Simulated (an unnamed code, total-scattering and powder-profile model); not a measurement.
## What does this PDF say?

The sample is crystalline Li2ScBr4. Simulated PDF in the usual small-box form: Gaussian pair peaks weighted by bi bj/⟨b⟩² (atomic numbers for X-rays), the baseline −4πρ₀r, resolution damping and a Fourier cut at Qmax. Settings: neutron weights, Uiso Br 0.0102, Sc 0.0116, Li 0.0185 Å², Qmax 40 Å⁻¹, Qdamp 0.017 Å⁻¹, Qbroad 0.02 Å⁻¹, δ₂ 1 Å², r up to 10.0 Å.

r in Å, G in Å⁻²: 0.90 -0.5, 1.00 -0.5, 1.10 -0.6, 1.20 -0.6, 1.30 -0.7, 1.40 -0.7, 1.50 -0.8, 1.60 -0.8, 1.70 -0.9, 1.80 -0.9, 1.90 -1.0, 2.00 -1.0, 2.10 -1.1, 2.20 -1.1, 2.30 -1.2, 2.40 -1.1, 2.50 -0.4, 2.60 1.2, 2.70 2.8, 2.80 2.4, 2.90 0.5, 3.00 -1.1, 3.10 -1.6, 3.20 -1.7, 3.30 -1.7, 3.40 -1.7, 3.50 -1.7, 3.60 -1.1, 3.70 0.7, 3.80 3.3, 3.90 4.9, 4.00 3.7, 4.10 1.1, 4.20 -1.0, 4.30 -1.9, 4.40 -2.3, 4.50 -2.3, 4.60 -2.0, 4.70 -1.0, 4.80 0.2, 4.90 0.5, 5.00 -0.5, 5.10 -1.7, 5.20 -1.7, 5.30 -0.6, 5.40 0.9, 5.50 1.3, 5.60 0.2, 5.70 -1.1, 5.80 -1.7, 5.90 -1.0, 6.00 0.8, 6.10 2.3, 6.20 2.3, 6.30 1.0, 6.40 -0.5, 6.50 -0.9, 6.60 0.8, 6.70 3.9, 6.80 6.0, 6.90 5.1, 7.00 1.9, 7.10 -1.3, 7.20 -3.0, 7.30 -3.6, 7.40 -3.5, 7.50 -2.9, 7.60 -1.6, 7.70 -0.1, 7.80 0.4, 7.90 0.0, 8.00 -0.5, 8.10 -0.1, 8.20 0.8, 8.30 1.3, 8.40 1.0, 8.50 0.8, 8.60 1.1, 8.70 0.9, 8.80 -0.4, 8.90 -1.1, 9.00 -0.6, 9.10 0.4, 9.20 0.2, 9.30 -0.9, 9.40 -2.0, 9.50 -2.5, 9.60 -2.4, 9.70 -2.2, 9.80 -2.0, 9.90 -1.9, 10.00 -1.4

**Question.** Assign the peaks at low r and give the coordination.

| maximum (Å) | G (Å⁻²) | heaviest pairs near it |
| --- | --- | --- |
| 2.73 | 2.9 | Br–Sc 2.732 to 2.763 Å, 1.5 per Br on average; Br–Li 2.734 to 2.853 Å, 3 per Br on average (negative weight) |
| 3.91 | 4.9 | Br–Br 3.866 to 4.016 Å, 12 per Br on average; Sc–Li 3.951 Å, 8 per Sc on average (negative weight) |

Weights bi bj/⟨b⟩² an atom pair: Br–Br 1.78, Br–Sc 3.22, Br–Li -0.50, Sc–Sc 5.82, Sc–Li -0.90, Li–Li 0.14.

Pairs of Li with the other elements have negative weight and lower G where they fall.

Below the shortest distance G follows −4πρ₀r with ρ₀ = 0.0411 Å⁻³, a slope of -0.516 Å⁻³. The cut at Qmax adds ripples of period 2π/Qmax = 0.16 Å.

The structure:

Space group I4/mmm (no. 139), a = 5.4642 Å, c = 11.4140 Å.

```csv
site,atom,x,y,z
4c,Br,0,1/2,0
4e,Br,0,0,0.2421
2a,Sc,0,0,0
4d,Li,0,1/2,1/4
```

A made-up structure: cell and coordinates come from a PBE relaxation of a made-up starting structure.

Cost of the run (unnamed code, cell relaxation, PBE, Li2ScBr4, 7 atoms, k-mesh 7×7×7, cutoff 420 eV): 8.5 s of wall time on 4 threads of Intel Xeon 6975P-C (Granite Rapids), shared host.

[Logs are printed without paths, hosts, clocks, repeated set-up lines and the standing remarks that a program may print on its own settings, such as how far it seeks lower states.]

[A formula made up here can match a known compound.]
